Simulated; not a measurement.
# Simulated STM of Nb(110)-(2x1)-Gd surface alloy, part 3 of 4

Aim: Tersoff-Hamann images and vacuum spectra of Nb(110)-(2x1)-Gd surface alloy.

Plane-wave DFT, PBE-D3(BJ), built-in PAW (the session's first sound run).

So far, work function, upper face (eV): step 2 (relaxing the slab) 3.34.

## Step 3: Band densities for the images (continued)

Level of this step: plane-wave DFT, PBE-D3(BJ), built-in PAW; Tersoff-Hamann images.

Band density in the ca plane at fractional y = 0.500, with atoms of Nb and Gd within 0.2 Å of it.

Ten steps, logarithmic in the rise over the least value, from '0' (0.00 × 1e-2 Å⁻³) to '9' (9.91 × 1e-2 Å⁻³), each cell a mean:
```
67776556787666677655556665433210000000000000
66666667898666666655567775432210000000000000
66666668998766666665668987532110000000000000
66655678999876666666679998532110000000000000
66666668998766666665568987532110000000000000
66666667898666666655567775432210000000000000
67776556787666677655566665433210000000000000
67776556777666677666666665543210000000000000
67776556888666666667777765543211000000000000
66666667998776666678999876543211000000000000
66666678999877655678999976543211000000000000
66666678999877655678999976543211000000000000
66666667998776666678999876543211000000000000
67776556788666666667777765543211000000000000
67776556777666677666666665543210000000000000
```
Columns run along c (16.0 Å, from fractional 0.31 to 0.95 of the cell), rows up along a (5.7 Å). Atoms in or near the plane, at fractional coordinates: Nb at (0.44, 0.25), Nb at (0.44, 0.75), Nb at (0.61, 0.25), Gd at (0.64, 0.75).

By hand: a state at energy E under a flat barrier decays with κ = 0.512 √(barrier in eV) Å⁻¹. For the window at +0.05 V the mean barrier is 3.32 − (+0.03) = 3.30 eV, so κ = 0.93 Å⁻¹ for states at the zone centre; the fit gives 0.97 Å⁻¹. It is larger, as for states with momentum along the surface, which decay faster.

Over the biases and setpoints the corrugation runs from 0.079 to 0.45 Å.

## Step 4: Another functional: hamiltonian.xc = "rpbe"

This step: plane-wave DFT, RPBE, built-in PAW; Tersoff-Hamann images, but for the change named below.

The geometry is kept and the functional is RPBE; other changes against the main runs: but for the change named below files and no dispersion term, which doesn't act on the electrons.

The input, input.yaml:

```yaml
crystal:
  lattice:
    - [5.715767665, 0.0, 0.0]
    - [0.9526279442, 2.6944387171, 0.0]
    - [0.0, 0.0, 24.8123571337]
  atoms:
    - { symbol: Nb, position: [0.0, 0.0, 0.342571242] }
    - { symbol: Nb, position: [0.5, 0.0, 0.342571242] }
    - { symbol: Nb, position: [0.25, 0.5, 0.4366152043] }
    - { symbol: Nb, position: [0.75, 0.5, 0.4366152043] }
    - { symbol: Nb, position: [0.0021325773, -0.0041770282, 0.5292361613] }
    - { symbol: Nb, position: [0.4978674227, 0.0041770282, 0.5292361613] }
    - { symbol: Nb, position: [0.25, 0.5, 0.6147064323] }
    - { symbol: Gd, position: [0.75, 0.5, 0.6417243986], spin: 7.0 }
magnetization:
  spin_polarized: true
kpoints:
  mp_grid: { grid: [12, 22, 1] }
hamiltonian:
  xc: rpbe
scf:
  occupations: { method: fermi_dirac, width: 0.05 }
  convergence: { dr2_threshold: 1.0e-09 }
  n_extra_bands: 18
efield:
  axis: 3
  dipole_correction: true
  ramp_position: 0.97
  ramp_width: 0.06
output:
  band_densities: [{ e_range: [-0.4, 0] }, { e_range: [0, 0.4] }]
  write_potential: true
  write_density: true
  volumetric_format: npy
```

Launch:

```bash
> dft run input.yaml --threads 4 --pin off --max-ram 6144MiB --backend cpu --events-out ev --progress --plain --runs-dir out
```

Numbers of over 12 decimals in the logs are rounded to 6 here.

The log of the run:

```text
[...]
Crystal: 8 atoms, lattice volume = 382.130 Å³
Basis set: ecut = 420 eV, 7463 PW (Γ)
Bands: 73, of which v1, the nominal top of the filled ones, is band 55 counted from 1 (54 counted from 0)
Symmetry: 2 space group operations
k-points: 134 of 264
[...]
Starting moments: Σ|m| = 7 μB on 1 of 8 sites
[...]
SCF iter   1: F=—  HF=-41260.508567 eV  |F-HF|=—  |Δ(HF+E_count)|=         —  Δρ=2.82e-2 (↑2.72e-2 ↓2.82e-2)  dr2=1.19e2  dr2_m=7.78e-2  M=7.141 μB ∫|m|=7.227 μB  β_m=1.00  ethr=3.10e-3  p=0.000 e·Å  D=5.01e-8 V/Å  ΔV_dip=-0.00 eV  dr2_dipole=2.28e1  V_vac-E_F(+/−)=6.90/6.90 eV  ⟨swp⟩=9.4  Hψ=95960  notcnv=0  defer=96
[...]
SCF iter  16: F=-41253.597846 eV  HF=-41253.597846 eV  |F-HF|=3.13e-10  |Δ(HF+E_count)|=   1.06e-9  Δρ=3.06e-7 (↑1.73e-7 ↓3.06e-7)  dr2=7.05e-10  dr2_m=1.27e-10  M=7.464 μB ∫|m|=7.753 μB  ethr=1.00e-12  p=0.105 e·Å  D=4.96e-2 V/Å  ΔV_dip=-1.23 eV  dr2_dipole=8.85e-11  V_vac-E_F(+/−)=3.19/4.42 eV  ⟨swp⟩=17.0  Hψ=93260  notcnv=0
SCF 1 converged in 16 iterations: F = -41253.597846 eV  dr2 = 7.05e-10
[...]
SCF converged after 16 iterations
Magnetization: 7.4635 μB (58.2318 up, 50.7682 down)
Absolute magnetization: 7.7594 μB (∫|ρ↑−ρ↓|, with the PAW one-centre terms)
[...]
Per-site moments (μB) at R_I (Å): [(-0.000454286, 1.178877), (-0.000454286, 1.178877), (0.00549257, 1.163674), (-0.00340408, 1.170376), (-0.0030153, 1.104867), (-0.0030153, 1.104867), (-0.057045, 1.104867), (7.130441, 1.178877)]
Free energy (F): -41253.597846 eV
[...]
Internal energy: -41253.512240 eV  (E = F + TS)
E sigma→0 (E₀):  -41253.555043 eV
Entropy (-TS):   -0.085606 eV (-10.701 meV/atom)
Fermi energy:    4.837593 eV
Dipole field:    D = 0.049573 V/Å  (p = 0.104688 e·Å, saw-weighted, corrected)
Work function:   Φ+ = 3.1904 eV   Φ− = 4.4204 eV
[...]
--- Band table (eV; the first three rows and the last of 268) ---
  k-point 0 ↑: bands = [... 51 lower, 3.7365, 3.7595, 4.2400, 4.3964, 4.5551, 4.8581, 5.0778, 5.1592, ... 14 higher]
  k-point 1 ↑: bands = [... 51 lower, 3.7454, 3.7870, 4.2217, 4.4120, 4.5282, 4.8650, 5.0197, 5.1061, ... 14 higher]
  k-point 2 ↑: bands = [... 51 lower, 3.8095, 3.8577, 4.1313, 4.4471, 4.4782, 4.7434, 4.8455, 5.0595, ... 14 higher]
  k-point 133 ↓: bands = [... 51 lower, 5.0843, 5.1692, 5.3704, 5.4908, 5.5626, 5.6452, 5.7677, 5.8829, ... 14 higher]
--- Band densities, each state counted as filled ---
  window                                       electrons  max residual (eV)  cut levels
  e_range: [-0.4, 0]                 2.208333 + 2.208333             4.0e-6           0
  e_range: [0, 0.4]                  1.965909 + 2.143939             1.6e-5           0
```

The job ended after 3.7 min (4 threads of Intel Xeon Platinum 8488C (Sapphire Rapids), shared host; peak memory 4.3 GiB).

Numbers from this step:

- energy at zero smearing: -41253.5550 eV
- total moment: 7.464 μB
- site moments: -4.54e-4, -4.54e-4, 0.005493, -0.003404, -0.003015, -0.003015, -0.05704, 7.130 μB
- work function, upper face: 3.190 eV
- work function, lower face: 4.420 eV
- dipole along the normal: 0.1047 e·Å
- decay constant at -0.4 V: 0.9130 Å⁻¹
- decay constant at +0.4 V: 0.8363 Å⁻¹
- step between the vacuum levels: -1.230 eV

Tip height over the top atom over a1 and a2. Constant current at the density 1.863e-04 e/Å^3, sample bias -0.4 V.

Values in Å, 12 rows by 16 columns, each cell a mean:
```
3.53 3.54 3.55 3.55 3.55 3.55 3.54 3.53 3.51 3.49 3.47 3.46 3.46 3.47 3.49 3.51
3.53 3.54 3.55 3.55 3.55 3.55 3.54 3.53 3.50 3.48 3.46 3.45 3.45 3.46 3.48 3.51
3.53 3.54 3.55 3.55 3.55 3.54 3.54 3.52 3.50 3.47 3.45 3.43 3.43 3.45 3.47 3.50
3.52 3.54 3.54 3.55 3.55 3.54 3.53 3.52 3.49 3.46 3.43 3.41 3.41 3.43 3.46 3.49
3.51 3.53 3.54 3.55 3.55 3.54 3.53 3.52 3.49 3.46 3.42 3.40 3.39 3.41 3.44 3.48
3.50 3.53 3.54 3.54 3.54 3.54 3.54 3.52 3.49 3.46 3.42 3.39 3.38 3.40 3.43 3.47
3.50 3.52 3.54 3.54 3.55 3.54 3.54 3.53 3.50 3.47 3.43 3.40 3.39 3.40 3.43 3.46
3.50 3.52 3.54 3.54 3.55 3.55 3.54 3.53 3.51 3.48 3.45 3.42 3.40 3.41 3.43 3.46
3.50 3.52 3.54 3.54 3.55 3.55 3.54 3.54 3.52 3.49 3.46 3.43 3.42 3.42 3.44 3.47
3.51 3.53 3.54 3.55 3.55 3.55 3.55 3.54 3.52 3.50 3.48 3.45 3.44 3.44 3.46 3.48
3.52 3.53 3.54 3.55 3.55 3.55 3.55 3.54 3.52 3.50 3.48 3.46 3.45 3.46 3.47 3.49
3.52 3.54 3.54 3.55 3.55 3.55 3.54 3.54 3.52 3.50 3.48 3.47 3.46 3.47 3.48 3.50
```
Columns: a1 from 0 to 0.95; rows upwards: a2 from 0 to 0.95.

Tip height over the top atom over a1 and a2. Constant current at the density 2.043e-04 e/Å^3, sample bias -0.4 V, tip polarisation 0.4 along the up spin.

Ten even steps from '0' (3.40 Å) to '9' (3.54 Å):
```
89999999998765555678
99999999988765445678
99999999987654444568
89999999987654334567
89999999887543223467
89999999886532112457
89999999886532112356
78999999886531001246
78999999886531000245
78999999987531000135
68899999987542000135
68899999987642100135
68899999998653211235
68899999998754211235
78899999998764322345
78999999998765433456
78999999999865444456
88999999999876544567
89999999998876555567
89999999998766555667
```
Columns: a1 from 0 to 0.95; rows upwards: a2 from 0 to 0.95.

Tip height over the top atom over a1 and a2. Constant current at the density 3.609e-04 e/Å^3, sample bias +0.4 V.

Ten even steps from '0' (3.45 Å) to '9' (3.56 Å):
```
54210001235678999987
54210001234578999987
54210001134567899987
54210000124567888887
54210000123456778876
54210000123456677776
53210000123455667766
43210000123455566665
43210000123455555555
43210001234455555554
32100001234555555554
32100001234566665554
32100001235667766554
32100001245677776654
32100001245678877654
42100001245788888765
43110001245789998765
43210001245789999875
53210001245789999876
53210001235689999986
```
Columns: a1 from 0 to 0.95; rows upwards: a2 from 0 to 0.95.

Tip height over the top atom over a1 and a2. Constant current at the density 3.887e-04 e/Å^3, sample bias +0.4 V, tip polarisation 0.4 along the up spin.

Ten even steps from '0' (3.40 Å) to '9' (3.60 Å):
```
53210001235679999986
53210001235678999986
53210001234678999986
53210001234678999886
53210001234578899876
53210001234577888876
53210000234567888876
53210000234567888876
43210000234567888776
43210001234567888765
43200001234677888765
43200001235678888765
43200001235678888765
43210001235678888775
43210001235678998875
43210001235688999876
43210001235689999876
53210001235689999876
53210001235689999976
53210001235689999986
```
Columns: a1 from 0 to 0.95; rows upwards: a2 from 0 to 0.95.

The work function comes to 3.19 eV, -0.13 eV from the first level.

## Step 5: Another functional: hamiltonian.xc = "lda"

This step: plane-wave DFT, LDA, built-in PAW; Tersoff-Hamann images, but for the change named below.

The geometry is kept and the functional is LDA; other changes against the main runs: but for the change named below files and no dispersion term, which doesn't act on the electrons.

Changes to input.yaml since step 4:

```diff
@@ -19,3 +19,3 @@
 hamiltonian:
-  xc: rpbe
+  xc: lda
 scf:
```

The log of the run:

```text
[...]
Crystal: 8 atoms, lattice volume = 382.130 Å³
Basis set: ecut = 420 eV, 7463 PW (Γ)
Bands: 73, of which v1, the nominal top of the filled ones, is band 55 counted from 1 (54 counted from 0)
Symmetry: 2 space group operations
k-points: 134 of 264
[...]
Starting moments: Σ|m| = 7 μB on 1 of 8 sites
[...]
SCF iter   1: F=—  HF=-40228.477573 eV  |F-HF|=—  |Δ(HF+E_count)|=         —  Δρ=2.88e-2 (↑2.82e-2 ↓2.88e-2)  dr2=1.23e2  dr2_m=5.64e-2  M=7.103 μB ∫|m|=7.173 μB  β_m=1.00  ethr=3.10e-3  p=0.000 e·Å  D=5.01e-8 V/Å  ΔV_dip=-0.00 eV  dr2_dipole=2.49e1  V_vac-E_F(+/−)=7.31/7.31 eV  ⟨swp⟩=9.0  Hψ=93088  notcnv=0  defer=103
[...]
SCF iter  16: F=-40220.550092 eV  HF=-40220.550092 eV  |F-HF|=1.46e-11  |Δ(HF+E_count)|=   1.26e-8  Δρ=4.07e-8 (↑3.31e-8 ↓4.07e-8)  dr2=1.43e-11  dr2_m=2.53e-12  M=7.362 μB ∫|m|=7.533 μB  ethr=1.00e-12  p=0.106 e·Å  D=5.00e-2 V/Å  ΔV_dip=-1.24 eV  dr2_dipole=7.12e-13  V_vac-E_F(+/−)=3.56/4.79 eV  ⟨swp⟩=1.2  Hψ=43469  notcnv=0
SCF 1 converged in 16 iterations: F = -40220.550092 eV  dr2 = 1.43e-11
[...]
SCF converged after 16 iterations
Magnetization: 7.3623 μB (58.1811 up, 50.8189 down)
Absolute magnetization: 7.5374 μB (∫|ρ↑−ρ↓|, with the PAW one-centre terms)
[...]
Per-site moments (μB) at R_I (Å): [(-2.361812704037277e-5, 1.178877), (-2.361812704021161e-5, 1.178877), (0.00486173, 1.163674), (-0.00351038, 1.170376), (-0.00166886, 1.104867), (-0.00166886, 1.104867), (-0.030652, 1.104867), (7.058697, 1.178877)]
Free energy (F): -40220.550092 eV
[...]
Internal energy: -40220.462846 eV  (E = F + TS)
E sigma→0 (E₀):  -40220.506469 eV
Entropy (-TS):   -0.087246 eV (-10.906 meV/atom)
Fermi energy:    4.467900 eV
Dipole field:    D = 0.049962 V/Å  (p = 0.105509 e·Å, saw-weighted, corrected)
Work function:   Φ+ = 3.5552 eV   Φ− = 4.7949 eV
[...]
--- Band table (eV; the first three rows and the last of 268) ---
  k-point 0 ↑: bands = [... 51 lower, 3.3754, 3.3920, 3.8885, 4.0231, 4.1735, 4.4844, 4.7048, 4.7976, ... 14 higher]
  k-point 1 ↑: bands = [... 51 lower, 3.3840, 3.4207, 3.8658, 4.0456, 4.1461, 4.4958, 4.6516, 4.7474, ... 14 higher]
  k-point 2 ↑: bands = [... 51 lower, 3.4500, 3.4943, 3.7694, 4.0595, 4.1276, 4.3768, 4.4917, 4.7073, ... 14 higher]
  k-point 133 ↓: bands = [... 51 lower, 4.7158, 4.7853, 4.9124, 5.0130, 5.1504, 5.2034, 5.2984, 5.4019, ... 14 higher]
--- Band densities, each state counted as filled ---
  window                                       electrons  max residual (eV)  cut levels
  e_range: [-0.4, 0]                 2.250000 + 2.261364             3.0e-6           0
  e_range: [0, 0.4]                  1.984848 + 2.178030             1.0e-5           0
```

Wall time 3.7 min (4 threads); peak memory 4.3 GiB; 15 min of CPU time.

This step gave:

```yaml
energy_at_zero_smearing: -40220.5065 eV
total_moment: 7.362 μB
site_moments: -2.36e-5, -2.36e-5, 0.004862, -0.003510, -0.001669, -0.001669, -0.03065, 7.059 μB
work_function_upper_face: 3.555 eV
work_function_lower_face: 4.795 eV
dipole_along_the_normal: 0.1055 e·Å
decay_constant_at_minus_0p4_v: 0.9905 Å⁻¹
decay_constant_at_plus_0p4_v: 0.9215 Å⁻¹
step_between_the_vacuum_levels: -1.240 eV
```

Tip height over the top atom over a1 and a2. Constant current at the density 1.822e-04 e/Å^3, sample bias -0.4 V.

Ten even steps from '0' (3.434 Å) to '9' (3.524 Å):
```
99999999998876666788
99999999988766566788
99999999887665555678
99999999887654445678
99999999876543334568
89999999876542223467
89999999876532112357
78999999876531001246
78999999876531000245
68899999886531000135
67899999987542000135
67899999987642100135
67899999998753211235
67899999998764322245
67899999999865433345
78899999999876544456
78899999999876555566
88999999999887665667
89999999999887666678
99999999999877666778
```
Columns: a1 from 0 to 0.95; rows upwards: a2 from 0 to 0.95.

Tip height over the top atom over a1 and a2. Constant current at the density 1.970e-04 e/Å^3, sample bias -0.4 V, tip polarisation 0.4 along the up spin.

Ten even steps from '0' (3.452 Å) to '9' (3.518 Å):
```
99998888888888778899
99998888888877777899
99998888887766667889
99998888877655556789
99998888776544345678
99998888776543233568
89998888776432112457
78888888776431001356
78888888876531000245
67888888876531000135
67888888887542000135
67788888887653100134
67788889998754211234
67788889999865332345
67788889999876543445
77888889999987655556
78888889999988766667
88888889999998777778
88888889999998877888
99988888999988888889
```
Columns: a1 from 0 to 0.95; rows upwards: a2 from 0 to 0.95.

Tip height over the top atom over a1 and a2. Constant current at the density 3.573e-04 e/Å^3, sample bias +0.4 V.

Ten even steps from '0' (3.44 Å) to '9' (3.57 Å):
```
53200000134678999976
53210000134578999986
53210000124578999886
53210000124567899876
53210000123567888876
53210000123567788876
43210000123567788776
43210000123566777765
43200000124566777765
43100000134566777665
42100000234567777665
32100001234567777665
32100001234677887765
32100001235678887765
32100001235678888765
42100001235678998765
42100001235688999875
43100001235689999875
43100000235679999876
43200000234679999976
```
Columns: a1 from 0 to 0.95; rows upwards: a2 from 0 to 0.95.

Tip height over the top atom over a1 and a2. Constant current at the density 3.899e-04 e/Å^3, sample bias +0.4 V, tip polarisation 0.4 along the up spin.

Ten even steps from '_' (3.40 Å) to '@' (3.60 Å):
```
++--::..______..::--++**##%%@@@@@@@@%%**
++--::..______..::--==**##%%@@@@@@@@%%**
++--::..______..::--==**##%%@@@@@@@@%%**
++--::..______..::--==**##%%@@@@@@%%##**
++--::..________::--==**##%%@@@@@@%%##**
++--::..________..--==**##%%@@@@@@%%##**
++--::..________..--==**##%%%%@@@@%%##**
==--::..________::--==**##%%%%@@%%%%##**
==--::__________::--==**##%%%%@@%%%%##**
==--::__________::--==**##%%%%@@%%%%##**
==--::__________::--==**##%%%%@@%%%%##**
==--::________..::--==**##%%%%@@%%%%##**
==--..________..::--++**##%%@@@@%%%%##**
==--..________..::--++**##%%@@@@@@%%##**
==--::________..::--++**##%%@@@@@@%%##**
==--::..______..::--++**##%%@@@@@@%%##**
==--::..______..::--++**%%@@@@@@@@%%##**
==--::..______..::--++**%%@@@@@@@@%%##**
++--::..______..::--++**%%@@@@@@@@%%##**
++--::..______..::--++**##@@@@@@@@@@##**
```
Columns: a1 from 0 to 0.95; rows upwards: a2 from 0 to 0.95.

Site moment by atom:

```tsv
atom	site moment (μB)
Nb1	0.00
Nb2	0.00
Nb3	0.00
Nb4	0.00
Nb5	0.00
Nb6	0.00
Nb7	-0.03
Gd8	7.06
```

The work function comes to 3.56 eV, +0.23 eV from the first level.

[end of part 3 of 4]

[Logs are printed without paths, hosts, clocks, repeated set-up lines and the standing remarks that a program may print on its own settings, such as how far it seeks lower states.]

[Hosts, paths, dates, database ids (printed as entryN), source tags and the programs' standing remarks are cut or masked in the printed files.]
